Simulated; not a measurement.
**How the smearing shapes the phonons of Pt-Rh stack of (100) layers**

Aim: see how the phonons of Pt-Rh stack of (100) layers along the first symmetry line respond to the electronic smearing. The first relaxation steps of the session are not shown, so no cell shown is the starting entry, unless a step says so.

Method: DFT PBEsol, scalar-relativistic, plane waves, PAW; PAW set soft_1.

**1. The cell after earlier relaxation steps**

The cell holds 2 atoms: 1 Pt and 1 Rh. Its edges and angles: a = 2.606 Å, b = 2.606 Å, c = 27.600 Å, α = 90.0°, β = 90.0°, γ = 90.0°. Vacuum lies along c.

**2. Relaxing tightly for phonons**

Phonons are second derivatives about the minimum, so the remaining forces must be small: the thresholds are tightened. Earlier relaxation steps are not shown.

Contents of input.yaml:

```yaml
crystal:
  lattice:
    - [2.6057471587, 0.0, 0.0]
    - [0.0, 2.6057471587, 0.0]
    - [0.0, 0.0, 27.599999956]
  atoms:
    - { symbol: Pt, position: [0.0, 0.0, 0.1991228796] }
    - { symbol: Rh, position: [0.5, 0.5, 0.2682684255] }
  periodic: [true, true, false]
kpoints:
  mp_grid: { grid: [12, 12, 1] }
hamiltonian:
  xc: pbesol
  pseudopotentials: { kind: paw, paw: { folder: soft_1 }, xc_functional: pbe }
scf:
  occupations: { method: methfessel_paxton, width: 0.2 }
output:
  forces: true
  stress: true
  eigenvalues: true
  write_density: true
  write_potential: true
  elf: true
  volumetric_format: npy
relax:
  adjacent_minimum: "off"
  f_tol: 0.001
  max_steps: 60
  cell: { stress_2d_tol: 0.002 }
```

On the command line:

```
dft run input.yaml --threads 4 --pin off --max-ram 12288MiB --backend cpu --events-out ev --progress --plain --runs-dir out
```

Numbers of over 12 decimals in the logs are rounded to 6 here.

Output:

```text
[the first part of the log is left out]
  E_xc         = -429.340299
  E_vxc        = -520.442581  (∫ρ·V_xc dr)
  E_paw        = -12887.277210  (= ΣΔE_a)
  E_vpaw       = -611.568014  (= ΣTr[D̂ρ^β])
  E_aug_tail   = 0.001189  (compensation charges beyond the density's cutoff)
  E_ewald      = 41878.648801
  E_core_change = 0.563232  (= ΣΔE_core)
  E_smearing   = -0.003689  (= −TS)
  E_closure    = -0.000000  (closes the sum)
  Σ components = -18722.020457   (vs F -18722.020457, Δ=0.00e0)
--- Forces (eV/Å), atoms counted from 1 ---
  atom   1  Pt     0.00000000     0.00000000    -0.00036792
  atom   2  Rh    -0.00000000     0.00000000     0.00036792
  max |Σ_I F_I| component: 1.30e-9 eV/Å
--- 2D stress c σ (N/m, compression-positive) ---
       -0.001001       0.000000      -0.000000
        0.000000      -0.001001       0.000000
       -0.000000       0.000000      -0.000000
  P = ½ c Tr σ = -0.0010 N/m
--- Band table (eV; the first three rows and the last of 28) ---
  k-point 0: bands = ["-104.1270", "-83.9632", "-58.1156", "-58.0733", "-58.0733", "-51.7906", "-51.6392", "-51.6392", "-13.8637", "-11.9691", "-11.6653", "-9.9023", "-7.7706", "-7.7706", "-7.7576", "-6.6962", "-5.8854", "-5.2487", "-5.2487", "-4.9332", "-3.9539", "-0.2880"]
  k-point 1: bands = ["-104.1251", "-83.9593", "-58.1129", "-58.1063", "-58.0705", "-51.7869", "-51.6760", "-51.6362", "-13.6590", "-11.8433", "-11.4910", "-9.7874", "-8.1386", "-7.7497", "-7.7171", "-6.3393", "-6.1300", "-5.8791", "-5.1731", "-5.0546", "-3.2323", "-0.1305"]
  k-point 2: bands = ["-104.1202", "-83.9489", "-58.1982", "-58.1032", "-58.0630", "-51.7780", "-51.7748", "-51.6279", "-13.1458", "-11.5449", "-10.9364", "-9.4906", "-8.6551", "-7.7082", "-7.6967", "-6.6305", "-6.6288", "-5.6893", "-5.4067", "-5.0559", "-2.1096", "0.3359"]
  k-point 27: bands = ["-104.0731", "-83.8501", "-58.5078", "-58.5078", "-58.0155", "-52.1134", "-52.1134", "-51.6854", "-12.1040", "-11.2402", "-10.9437", "-10.9437", "-6.8824", "-6.8824", "-6.1575", "-5.7398", "-3.9538", "-3.8151", "-0.0299", "-0.0299", "4.8173", "5.0537"]
--- Relaxed structure (3 steps of the walk, 3 accepted, 1 SCFs on fresh bases) ---
  F+E_penalty+E_count = -18722.02045675 eV   max|allowed force component| = 3.679e-4 eV/Å   (the final SCF, on the basis selected at the relaxed cell)
  cell:  # Å, volume = 187.3553 Å³
    - [2.605424, 0.0, 0]
    - [0.0, 2.605424, 0.0]
    - [0, 0.0, 27.599999956]
  atoms:
    - { symbol: Pt, position: [0, 0.0, 0.199127] }
    - { symbol: Rh, position: [0.5, 0.5, 0.268265] }
```

Elapsed: 16 s, on 4 threads of Arm Neoverse V2, shared host; peak memory 0.58 GiB.

Little changed from the start: no atom moved by 0.005 Å and no cell edge by 0.1 %.

This step gave:

```yaml
metallic_on_mesh: yes
gap_on_the_k_mesh: 0 eV
```

Valence density in the ca plane at fractional y = 0.000, with atoms of Pt within 0.2 Å of it. It is the smooth field of the valence electrons, not physical close to the nuclei.

Ten steps, logarithmic in the rise over the least value, from '0' (0 e/Å³) to '9' (11 e/Å³), each cell a mean:
```
00000000000147999632211100000000000000000000
00000000000135787532221100000000000000000000
00000000000123554322222100000000000000000000
00000000000012333223332100000000000000000000
00000000000013444322322100000000000000000000
00000000000124676432221100000000000000000000
00000000000136898632221100000000000000000000
00000000000147999742111000000000000000000000
```
Columns run along c (16.0 Å, from fractional 0.00 to 0.58 of the cell), rows up along a (2.6 Å). Atoms in or near the plane, at fractional coordinates: Pt at (0.20, 0.00).

ELF in the ca plane at fractional y = 0.000, with atoms of Pt within 0.2 Å of it. It is the smooth field of the valence electrons, not physical close to the nuclei.

Values, 5 rows by 16 columns, each cell a mean:
```
0.00 0.00 0.01 0.10 0.36 0.56 0.39 0.21 0.20 0.08 0.01 0.00 0.00 0.00 0.00 0.00
0.00 0.00 0.01 0.08 0.26 0.37 0.27 0.24 0.25 0.09 0.01 0.00 0.00 0.00 0.00 0.00
0.00 0.00 0.01 0.07 0.26 0.31 0.25 0.25 0.27 0.09 0.01 0.00 0.00 0.00 0.00 0.00
0.00 0.00 0.01 0.09 0.28 0.45 0.31 0.23 0.23 0.08 0.01 0.00 0.00 0.00 0.00 0.00
0.00 0.00 0.01 0.11 0.39 0.58 0.42 0.20 0.19 0.07 0.01 0.00 0.00 0.00 0.00 0.00
```
Columns run along c (16.0 Å, from fractional 0.00 to 0.58 of the cell), rows up along a (2.6 Å). Atoms in or near the plane, at fractional coordinates: Pt at (0.20, 0.00).

Electrostatic potential energy in the ca plane at fractional y = 0.000, with atoms of Pt within 0.2 Å of it. With pseudopotentials it is smooth inside the atoms' cores, unlike the true potential.

Ten even steps from '0' (-62 eV) to '9' (0 eV), each cell a mean:
```
99999999999972000389999999999999999999999999
99999999999985101689999999999999999999999999
99999999999998656899899999999999999999999999
99999999999999888998889999999999999999999999
99999999999998777898889999999999999999999999
99999999999986323789999999999999999999999999
99999999999983000489999999999999999999999999
99999999999971000389999999999999999999999999
```
Columns run along c (16.0 Å, from fractional 0.00 to 0.58 of the cell; values clipped at the 3rd and 97th percentile), rows up along a (2.6 Å). Atoms in or near the plane, at fractional coordinates: Pt at (0.20, 0.00).

**3. Wavevectors along a line: Fermi–Dirac smearing of 0.1 eV**

Each wavevector is solved by itself, so no interpolation smooths a dip of the branch.

Contents of input.yaml:

```yaml
crystal:
  lattice:
    - [2.6054244305, 0.0, 0.0]
    - [0.0, 2.6054244305, 0.0]
    - [0.0, 0.0, 27.599999956]
  atoms:
    - { symbol: Pt, position: [0.0, 0.0, 0.199126581] }
    - { symbol: Rh, position: [0.5, 0.5, 0.2682647241] }
  periodic: [true, true, false]
kpoints:
  mp_grid: { grid: [20, 20, 1] }
hamiltonian:
  xc: pbesol
  pseudopotentials: { kind: paw, paw: { folder: soft_1 }, xc_functional: pbe }
scf:
  occupations: { method: fermi_dirac, width: 0.1 }
output:
  eigenvalues: true
phonons:
  method: dfpt
  qpoints: [[0, 0, 0], [0.0, 0.25, 0.0], [0.0, 0.5, 0.0]]
```

Output:

```text
[...]
Crystal: 2 atoms, lattice volume = 187.355 Å³
Basis set: ecut = 420 eV, 3681 PW (Γ), exchange–correlation on 36×36×384 points (8 copies of the dense FFT grid, shifted against one another)
Bands: 22, of which v1, the nominal top of the filled ones, is band 18 counted from 1 (17 counted from 0)
Symmetry: 8 space group operations
k-points: 66 of 400
[...]
SCF iter   1: F=—  HF=-18723.015738 eV  |F-HF|=—  |Δ(HF+E_count)|=         —  Δρ=4.02e-2  dr2=5.54e0  ethr=3.10e-3  ⟨swp⟩=13.5  Hψ=12151  notcnv=0
[...]
SCF iter  14: F=-18722.073376 eV  HF=-18722.073376 eV  |F-HF|=8.73e-11  |Δ(HF+E_count)|=  6.48e-10  Δρ=2.23e-8  dr2=9.24e-13  ethr=1.00e-12  ⟨swp⟩=10.7  Hψ=9446  notcnv=0
SCF 1 converged in 14 iterations: F = -18722.073376 eV  dr2 = 9.24e-13
[...]
NSCF: frozen V_eff on 66 k-points
[...]
DFPT response loops at q = (0, 0, 0) (fractional): preconditioner auto → none (partly filled bands, converged f_vac=0.780); β = 0.50; Broyden in place of MSR1
[...]
SCF converged after 14 iterations
Free energy (F): -18722.073376 eV
[...]
Internal energy: -18721.963641 eV  (E = F + TS)
E sigma→0 (E₀):  -18722.018508 eV
Entropy (-TS):   -0.109735 eV (-54.868 meV/atom)
Fermi energy:    -5.678136 eV
[...]
--- Band table (eV; the first three rows and the last of 66) ---
  k-point 0: bands = [... 14 lower, -7.7436, -6.6845, -5.8691, -5.2270, -5.2270, -4.9153, -3.9433, -0.2821]
  k-point 1: bands = [... 14 lower, -7.7172, -6.5341, -5.9664, -5.5195, -5.1888, -4.9635, -3.6197, -0.2253]
  k-point 2: bands = [... 14 lower, -7.6939, -6.2082, -6.2020, -6.0323, -5.1562, -5.0637, -3.0027, -0.0559]
  k-point 65: bands = [... 14 lower, -6.1451, -5.7221, -3.9377, -3.7914, -0.0149, -0.0149, 4.8303, 5.0692]
--- Phonons (Γ-DFPT): 4 representative perturbations + reference (Σ response iterations 19) ---
  ASR residual: 3.409e-4 → 0.000e0 eV/Å²; symmetrization residual: 2.132e-5 eV/Å²
  ASR residual per site (eV/Å²): 1.57e-4 3.41e-4
  Γ frequencies (cm⁻¹): 0.00 0.00 0.00 137.13 137.13 186.20
  non-analytic LO–TO correction: not included (Born effective charges unavailable; polar crystals: no LO–TO splitting at Γ)
--- Phonons (arbitrary-q DFPT): 3 explicit q-points ---
  q = [0, 0, 0] (of the zone-centre solve; hermiticity 4.96e-6, symmetrization 2.07e-12): -0.00 -0.00 0.00 137.13 137.13 186.20
  q = [0, 0.25, 0] (6 solved perturbations on 220 of 400 k-point pairs; hermiticity 2.37e-6, symmetrization 1.29e-9): 39.65 51.25 113.28 123.37 166.88 198.53
[...]
sum rule: each row above includes the acoustic sum rule's correction from the zone centre's row sums; it moved no ω² by more than (0.95 cm⁻¹)²
```

Wall time 4.1 min (4 threads); peak memory 2.1 GiB.

In the SCF lines HF is the Harris–Foulkes energy and dr2 the Hartree energy of the density residual, in eV; the loop may stop once dr2 is under the threshold and the program's other checks hold. Hψ counts applications of the Hamiltonian.

Each wavevector solved by linear response. Table of frequency by |q| along the line:

| \|q\| along the line (Å⁻¹) | mode 1 (cm⁻¹) | mode 2 (cm⁻¹) | mode 3 (cm⁻¹) | mode 4 (cm⁻¹) | mode 5 (cm⁻¹) | mode 6 (cm⁻¹) |
| --- | --- | --- | --- | --- | --- | --- |
| 0.000 | 0 | 0 | 0 | 137 | 137 | 186 |
| 0.603 | 39.6 | 51.2 | 113 | 123 | 167 | 199 |
| 1.206 | 72.2 | 77.1 | 115 | 125 | 197 | 211 |

**4. Wavevectors along a line: Fermi–Dirac smearing of 0.25 eV**

The smearing blurs the Fermi surface that screens the phonons; a Fermi–Dirac width is an electronic temperature.

Changes to input.yaml since step 3:

```diff
@@ -15,3 +15,3 @@
 scf:
-  occupations: { method: fermi_dirac, width: 0.1 }
+  occupations: { method: fermi_dirac, width: 0.25 }
 output:
```

Wider smearing eases the sum over k-points of a metal but moves the result away from its zero-temperature value.

Output:

```text
band count auto-derived: 24 (N_el = 35.0; filled up to band 18; 22 by the electrons, moments and atoms)
[...]
Crystal: 2 atoms, lattice volume = 187.355 Å³
Basis set: ecut = 420 eV, 3681 PW (Γ), exchange–correlation on 36×36×384 points (8 copies of the dense FFT grid, shifted against one another)
Bands: 24, of which v1, the nominal top of the filled ones, is band 18 counted from 1 (17 counted from 0)
Symmetry: 8 space group operations
k-points: 66 of 400
[...]
SCF iter   1: F=—  HF=-18723.274297 eV  |F-HF|=—  |Δ(HF+E_count)|=         —  Δρ=3.90e-2  dr2=5.40e0  ethr=3.10e-3  ⟨swp⟩=12.8  Hψ=13013  notcnv=0
[...]
SCF iter  14: F=-18722.356639 eV  HF=-18722.356639 eV  |F-HF|=5.09e-11  |Δ(HF+E_count)|=  5.86e-10  Δρ=1.47e-8  dr2=4.79e-13  ethr=1.00e-12  ⟨swp⟩=11.3  Hψ=10103  notcnv=0
SCF 1 converged in 14 iterations: F = -18722.356639 eV  dr2 = 4.79e-13
[...]
SCF converged after 14 iterations
Free energy (F): -18722.356639 eV
[...]
Internal energy: -18721.703891 eV  (E = F + TS)
E sigma→0 (E₀):  -18722.030265 eV
Entropy (-TS):   -0.652749 eV (-326.374 meV/atom)
Fermi energy:    -5.557774 eV
[...]
--- Band table (eV; the first three rows and the last of 66) ---
  k-point 0: bands = [... 14 lower, -7.6821, -6.6506, -5.8026, -5.1550, -5.1550, -4.8486, -3.9113, -0.2780 (-0.3171°), ... 2 higher]
  k-point 1: bands = [... 14 lower, -7.6676, -6.4976, -5.8999, -5.4532, -5.1170, -4.8969, -3.5830, -0.2213 (-0.2604°), ... 2 higher]
  k-point 2: bands = [... 14 lower, -7.6444, -6.1692, -6.1354, -5.9708, -5.0861, -4.9957, -2.9642, -0.0518 (-0.0911°), ... 2 higher]
  k-point 65: bands = [... 14 lower, -6.1009, -5.6673, -3.8616, -3.7109, 0.0407, 0.0407, 4.8804, 5.1239, ... 2 higher]
  ° read free of the cell's end (the report's vacuum.weakly_bound_levels)
[...]
ASR residual: 3.388e-4 → 0.000e0 eV/Å²; symmetrization residual: 6.243e-6 eV/Å²
  ASR residual per site (eV/Å²): 3.26e-4 3.39e-4
  Γ frequencies (cm⁻¹): 0.00 0.00 0.00 134.45 134.45 187.18
[...]
--- Phonons (arbitrary-q DFPT): 3 explicit q-points ---
[...]
```

The job ended after 4.4 min (4 threads; peak memory 2.2 GiB; 17 min of CPU time).

Each wavevector solved by linear response. Table of frequency by |q| along the line:

| \|q\| along the line (Å⁻¹) | mode 1 (cm⁻¹) | mode 2 (cm⁻¹) | mode 3 (cm⁻¹) | mode 4 (cm⁻¹) | mode 5 (cm⁻¹) | mode 6 (cm⁻¹) |
| --- | --- | --- | --- | --- | --- | --- |
| 0.000 | 0 | 0 | 0 | 134 | 134 | 187 |
| 0.603 | 40.7 | 48.5 | 113 | 120 | 173 | 196 |
| 1.206 | 72.0 | 79.8 | 106 | 124 | 205 | 213 |

Against step 3 (now smearing width 0.25 eV), the free energy moves by -141.6 meV an atom.

[end of part 1 of 2]

[Logs are printed without paths, hosts, clocks, repeated set-up lines and the standing remarks that a program may print on its own settings, such as how far it seeks lower states.]

[Hosts, paths, dates, database ids (printed as entryN), source tags and the programs' standing remarks are cut or masked in the printed files.]
